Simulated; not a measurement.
# FeCo/KZnF3/FeCo: the effect of an inserted layer, part 2 of 11

Aim: how does a layer inserted at one face change the conductance of FeCo/KZnF3/FeCo? Both electrodes are FeCo B2(001) sqrt2 x sqrt2; the barrier is KZnF3 perovskite(001) (ZnF2 and ZnF2 faces). In the first transport cell, after relaxation, the nearest pair of electrode and barrier is Co–F at 2.12 Å, along the normal, at the lower face and Co–F at 2.12 Å, along the normal, at the upper one. Added layers are forced onto the same net, whatever their own spacing. A cell of one octahedron a layer forbids their tilts. All share a net of side 4.068 Å, which strains the lower electrode by +1.3 % and the barrier by -1.3 %, against typed lattice constants near PBE's. The first steps treat the bulk electrodes alone.

PBE DFT, plane waves, PAW files (the session's first sound run).

So far: The starting structure; The strained electrode.

The structure was built from a prototype and need not be the compound's stable phase.

### Step 3. Relaxation, 29 atoms

System of this step: FeCo/KZnF3/FeCo. The cell holds 29 atoms: 8 Fe, 8 Co, 8 F, 3 Zn and 2 K. Its edges and angles: a = 4.068 Å, b = 4.068 Å, c = 36.516 Å, α = 90.0°, β = 90.0°, γ = 90.0°. Vacuum lies along c.

Tunnelling depends exponentially on distance, so the interfaces are relaxed first. A short slab in vacuum serves: only the barrier and the layers next to it are taken over, and later cells can add or drop layers in the barrier's middle. The dipole correction removes the field that unlike faces would set up across the vacuum.

Contents of input.yaml:

```yaml
crystal:
  lattice:
    - [4.068, 0.0, 0.0]
    - [0.0, 4.068, 0.0]
    - [0.0, 0.0, 36.5161281897]
  atoms:
    - { symbol: Fe, position: [0.0, 0.0, 0.2190812771], spin: 2.4 }
    - { symbol: Fe, position: [0.5, 0.5, 0.2190812771], spin: 2.4 }
    - { symbol: Co, position: [0.5, 0.0, 0.2576182589], spin: 1.7 }
    - { symbol: Co, position: [0.0, 0.5, 0.2576182589], spin: 1.7 }
    - { symbol: Fe, position: [0.0, 0.0, 0.2961552406], spin: 2.4 }
    - { symbol: Fe, position: [0.5, 0.5, 0.2961552406], spin: 2.4 }
    - { symbol: Co, position: [0.5, 0.0, 0.3346922223], spin: 1.7 }
    - { symbol: Co, position: [0.0, 0.5, 0.3346922223], spin: 1.7 }
    - { symbol: F, position: [0.5, 0.0, 0.3861763225] }
    - { symbol: F, position: [0.0, 0.5, 0.3861763225] }
    - { symbol: Zn, position: [0.5, 0.5, 0.3861763225] }
    - { symbol: F, position: [0.5, 0.5, 0.4430881612] }
    - { symbol: K, position: [0.0, 0.0, 0.4430881612] }
    - { symbol: F, position: [0.5, 0.0, 0.5] }
    - { symbol: F, position: [0.0, 0.5, 0.5] }
    - { symbol: Zn, position: [0.5, 0.5, 0.5] }
    - { symbol: F, position: [0.5, 0.5, 0.5569118388] }
    - { symbol: K, position: [0.0, 0.0, 0.5569118388] }
    - { symbol: F, position: [0.5, 0.0, 0.6138236775] }
    - { symbol: F, position: [0.0, 0.5, 0.6138236775] }
    - { symbol: Zn, position: [0.5, 0.5, 0.6138236775] }
    - { symbol: Co, position: [0.5, 0.0, 0.6653077777], spin: 1.7 }
    - { symbol: Co, position: [0.0, 0.5, 0.6653077777], spin: 1.7 }
    - { symbol: Fe, position: [0.0, 0.0, 0.7038447594], spin: 2.4 }
    - { symbol: Fe, position: [0.5, 0.5, 0.7038447594], spin: 2.4 }
    - { symbol: Co, position: [0.5, 0.0, 0.7423817411], spin: 1.7 }
    - { symbol: Co, position: [0.0, 0.5, 0.7423817411], spin: 1.7 }
    - { symbol: Fe, position: [0.0, 0.0, 0.7809187229], spin: 2.4 }
    - { symbol: Fe, position: [0.5, 0.5, 0.7809187229], spin: 2.4 }
magnetization:
  spin_polarized: true
kpoints:
  mp_grid: { grid: [6, 6, 1] }
scf:
  occupations: { method: fermi_dirac, width: 0.1 }
  max_iter: 150
hamiltonian:
  xc: pbe
efield:
  axis: 3
  dipole_correction: true
relax:
  f_tol: 0.04
  max_steps: 60
output:
  forces: true
```

Run with:

```sh
$ dft run input.yaml --threads 8 --pin off --max-ram 40960MiB --backend cuda --events-out ev --progress --plain --runs-dir out
```

Numbers of over 12 decimals in the logs are rounded to 6 here.

The program printed:

```text
[...]
Crystal: 29 atoms, lattice volume = 604.292 Å³
Basis set: ecut = 420 eV, 11851 PW (Γ), exchange–correlation on 60×60×500 points (8 copies of the dense FFT grid, shifted against one another)
Bands: 245, of which v1, the nominal top of the filled ones, is band 187 counted from 1 (186 counted from 0)
Symmetry: 8 space group operations
k-points: 10 of 36
[...]
Starting moments: Σ|m| = 32.8 μB on 16 of 29 sites
[...]
SCF iter   1: F=—  HF=-96350.992156 eV  |F-HF|=—  |Δ(HF+E_count)|=         —  Δρ=5.44e-2 (↑3.37e-2 ↓5.44e-2)  dr2=4.81e1  dr2_m=5.18e0  M=35.331 μB ∫|m|=35.916 μB  β_m=1.00  ethr=3.10e-3  p=0.000 e·Å  D=9.69e-14 V/Å  ΔV_dip=-0.00 eV  dr2_dipole=5.96e-7  V_vac-E_F(+/−)=6.94/6.94 eV  ⟨swp⟩=7.1  Hψ=20438  notcnv=0  defer=330
[...]
efield: sawtooth ramp at fractional position 0.9500 (placed from the atoms, in the widest stretch of the axis that holds none; the zero of the levels goes with the place), width 0.1000; the density the first Hamiltonian is built on has a dipole p = 0.000 e·Å; the dipole correction subtracts the counter field D = 9.69e-14 V/Å, which shifts the + side's vacuum level by -0.00 eV against the − side's; the planar-averaged density in the ramp window peaks in size at 1.4e-6 e/Å³
[...]
spin=Collinear: LDOS preconditioning applied to the charge; magnetization (m = ρ↑ − ρ↓) channel mixes plain (no charge-response kernel on spin).
SCF iter   2: F=—  HF=-96343.176250 eV  |F-HF|=—  |Δ(HF+E_count)|=    7.82e0  Δρ=1.83e-2 (↑1.83e-2 ↓1.47e-2)  dr2=8.07e0  dr2_m=4.51e-1  M=36.133 μB ∫|m|=37.545 μB  β_m=0.36  ethr=3.10e-3  p=-0.000 e·Å  D=-1.51e-6 V/Å  ΔV_dip=0.00 eV  dr2_dipole=8.80e-8  V_vac-E_F(+/−)=5.61/5.61 eV  ⟨swp⟩=2.9  Hψ=8788  notcnv=0  defer=526
density mixer auto → msr1: a metal under ldos (density of states about μ 1.79 of a free-electron gas's, 180 screened modes)
[...]
SCF 1 converged in 11 iterations: F = -96353.073064 eV  dr2 = 3.01e-5
[...]
relax step   1: F+E_penalty+E_count = -96353.07306404 eV  Δ(F+E_penalty+E_count) = +0.000e0 eV  max|allowed force component| = 2.697e0 eV/Å  Δτ_max = 0.0000 Å  (11 SCF iters, dr2 threshold 4.00e-5 eV, accepted)
[...]
SCF 2 converged in 8 iterations: F = -96353.912064 eV  dr2 = 1.77e-5
[...]
relax step   2: F+E_penalty+E_count = -96353.91206368 eV  Δ(F+E_penalty+E_count) = -8.390e-1 eV  max|allowed force component| = 1.654e0 eV/Å  Δτ_max = 0.0993 Å  (8 SCF iters, dr2 threshold 1.00e-4 eV, accepted)
[...]
SCF 3 converged in 8 iterations: F = -96354.377974 eV  dr2 = 2.25e-5
relax step   3: F+E_penalty+E_count = -96354.37797356 eV  Δ(F+E_penalty+E_count) = -4.659e-1 eV  max|allowed force component| = 9.298e-1 eV/Å  Δτ_max = 0.1982 Å  (8 SCF iters, dr2 threshold 1.00e-4 eV, accepted)
[...]
relax step   4: F+E_penalty+E_count = -96354.59875256 eV  Δ(F+E_penalty+E_count) = -2.208e-1 eV  max|allowed force component| = 2.161e-1 eV/Å  Δτ_max = 0.1950 Å  (7 SCF iters, dr2 threshold 1.00e-4 eV, accepted)
[...]
relax step   5: F+E_penalty+E_count = -96354.62139958 eV  Δ(F+E_penalty+E_count) = -2.265e-2 eV  max|allowed force component| = 9.457e-2 eV/Å  Δτ_max = 0.0465 Å  (9 SCF iters, dr2 threshold 2.92e-6 eV, accepted)
[...]
SCF 6 converged in 12 iterations: F = -96354.629601 eV  dr2 = 9.00e-8
relax step   6: F+E_penalty+E_count = -96354.62960080 eV  Δ(F+E_penalty+E_count) = -8.201e-3 eV  max|allowed force component| = 2.927e-2 eV/Å  Δτ_max = 0.0524 Å  (12 SCF iters, accepted)
[...]
SCF converged after 12 iterations
[...]
Free energy (F): -96354.629601 eV
[...]
Internal energy: -96354.198297 eV  (E = F + TS)
E sigma→0 (E₀):  -96354.413949 eV
Entropy (-TS):   -0.431304 eV (-14.873 meV/atom)
Fermi energy:    5.800835 eV
Dipole field:    D = 0.000001 V/Å  (p = 0.000003 e·Å, saw-weighted, corrected)
Work function:   Φ+ = 3.9113 eV   Φ− = 3.9114 eV
Levels:          The Fermi level and band energies are counted from a zero that moves with the ramp; work functions are not
[...]
--- Forces (eV/Å), atoms counted from 1 ---
  atom   1  Fe    -0.00000000     0.00000000    -0.00379314
  atom   2  Fe    -0.00000000     0.00000000    -0.00211812
  atom   3  Co     0.00000000     0.00000000    -0.00060845
  atom   4  Co     0.00000000     0.00000000    -0.00060845
  atom   5  Fe     0.00000000     0.00000000     0.01095612
  atom   6  Fe    -0.00000000     0.00000000     0.00114339
  atom   7  Co     0.00000000     0.00000000    -0.00963625
  atom   8  Co     0.00000000     0.00000000    -0.00963625
  atom   9  F      0.00000000     0.00000000     0.00482410
  atom  10  F      0.00000000     0.00000000     0.00482410
  atom  11  Zn     0.00000000     0.00000000    -0.02926640
  atom  12  F     -0.00000000     0.00000000     0.00263132
  atom  13  K     -0.00000000     0.00000000    -0.00438562
  atom  14  F      0.00000000     0.00000000    -0.00000114
  atom  15  F      0.00000000     0.00000000    -0.00000114
  atom  16  Zn     0.00000000     0.00000000     0.00000020
  atom  17  F     -0.00000000     0.00000000    -0.00262888
  atom  18  K      0.00000000     0.00000000     0.00438846
  atom  19  F      0.00000000     0.00000000    -0.00482303
  atom  20  F      0.00000000     0.00000000    -0.00482303
  atom  21  Zn     0.00000000     0.00000000     0.02926294
  atom  22  Co     0.00000000     0.00000000     0.00963078
  atom  23  Co     0.00000000     0.00000000     0.00963078
  atom  24  Fe     0.00000000     0.00000000    -0.01095646
  atom  25  Fe     0.00000000     0.00000000    -0.00114307
  atom  26  Co     0.00000000     0.00000000     0.00060918
  atom  27  Co    -0.00000000     0.00000000     0.00060918
  atom  28  Fe     0.00000000     0.00000000     0.00379432
  atom  29  Fe     0.00000000     0.00000000     0.00212054
  max |Σ_I F_I| component: 4.04e-6 eV/Å
--- Relaxed structure (6 steps of the walk, 6 accepted, 0 SCFs on fresh bases) ---
  F+E_penalty+E_count = -96354.62960080 eV   max|allowed force component| = 2.927e-2 eV/Å
  atoms:
    - { symbol: Fe, position: [0, 0.0, 0.222036] }
    - { symbol: Fe, position: [0.5, 0.5, 0.222064] }
    - { symbol: Co, position: [0.5, 0.0, 0.257529] }
    - { symbol: Co, position: [0, 0.5, 0.257529] }
    - { symbol: Fe, position: [0, 0.0, 0.298258] }
    - { symbol: Fe, position: [0.5, 0.5, 0.299236] }
    - { symbol: Co, position: [0.5, 0.0, 0.332973] }
    - { symbol: Co, position: [0, 0.5, 0.332973] }
    - { symbol: F, position: [0.5, 0.0, 0.391102] }
    - { symbol: F, position: [0, 0.5, 0.391102] }
    - { symbol: Zn, position: [0.5, 0.5, 0.383303] }
    - { symbol: F, position: [0.5, 0.5, 0.442723] }
    - { symbol: K, position: [0, 0.0, 0.444992] }
    - { symbol: F, position: [0.5, 0.0, 0.500000] }
    - { symbol: F, position: [0, 0.5, 0.500000] }
    - { symbol: Zn, position: [0.5, 0.5, 0.500000] }
    - { symbol: F, position: [0.5, 0.5, 0.557277] }
    - { symbol: K, position: [0, 0.0, 0.555008] }
    - { symbol: F, position: [0.5, 0.0, 0.608898] }
    - { symbol: F, position: [0, 0.5, 0.608898] }
    - { symbol: Zn, position: [0.5, 0.5, 0.616697] }
    - { symbol: Co, position: [0.5, 0.0, 0.667027] }
    - { symbol: Co, position: [0, 0.5, 0.667027] }
    - { symbol: Fe, position: [0, 0.0, 0.701742] }
    - { symbol: Fe, position: [0.5, 0.5, 0.700764] }
    - { symbol: Co, position: [0.5, 0.0, 0.742471] }
    - { symbol: Co, position: [0, 0.5, 0.742471] }
    - { symbol: Fe, position: [0, 0.0, 0.777964] }
    - { symbol: Fe, position: [0.5, 0.5, 0.777936] }
```

Wall time 25 s (1 × NVIDIA GB200 with 8 threads of Arm Neoverse V2, shared host); peak memory 1.5 GiB.

The steps of the relaxation:

| step | energy less that of the first step (eV) | largest force component (eV/Å) |
| --- | --- | --- |
| 1 | 0.0000 | 2.6967 |
| 2 | -0.8390 | 1.6541 |
| 3 | -1.3049 | 0.9298 |
| 4 | -1.5257 | 0.2161 |
| 5 | -1.5483 | 0.0946 |
| 6 | -1.5565 | 0.0293 |

Forces are held to the 8 operations that the run works with; a distortion that breaks them can't arise in this run.

The atoms that moved most (Å):

| atom | dx | dy | dz | length |
| --- | --- | --- | --- | --- |
| F10 | 0.000 | 0.000 | 0.180 | 0.180 |
| F9 | 0.000 | 0.000 | 0.180 | 0.180 |
| F20 | 0.000 | 0.000 | -0.180 | 0.180 |
| F19 | 0.000 | 0.000 | -0.180 | 0.180 |
| Fe25 | 0.000 | 0.000 | -0.113 | 0.113 |
| Fe6 | 0.000 | 0.000 | 0.113 | 0.113 |
| Fe29 | 0.000 | 0.000 | -0.109 | 0.109 |
| Fe2 | 0.000 | 0.000 | 0.109 | 0.109 |

Numbers from this step:

```
free energy               : -96354.6296 eV
Fermi energy              : 5.801 eV
magnetization             : 37.29 μB
absolute magnetization    : 39.57 μB
work function, upper face : 3.911 eV
work function, lower face : 3.911 eV
dipole moment             : 2.72e-6 e·Å
dipole field              : 8.16e-7 V/Å
```

The largest force component on a free atom ends at 0.029 eV/Å. The work functions of the outer faces are 3.91 and 3.91 eV.

(Part 2 of 11 ends here.)

[Logs are printed without paths, hosts, clocks, repeated set-up lines and the standing remarks that a program may print on its own settings, such as how far it seeks lower states.]

[Hosts, paths, dates, database ids (printed as entryN), source tags and the programs' standing remarks are cut or masked in the printed files.]
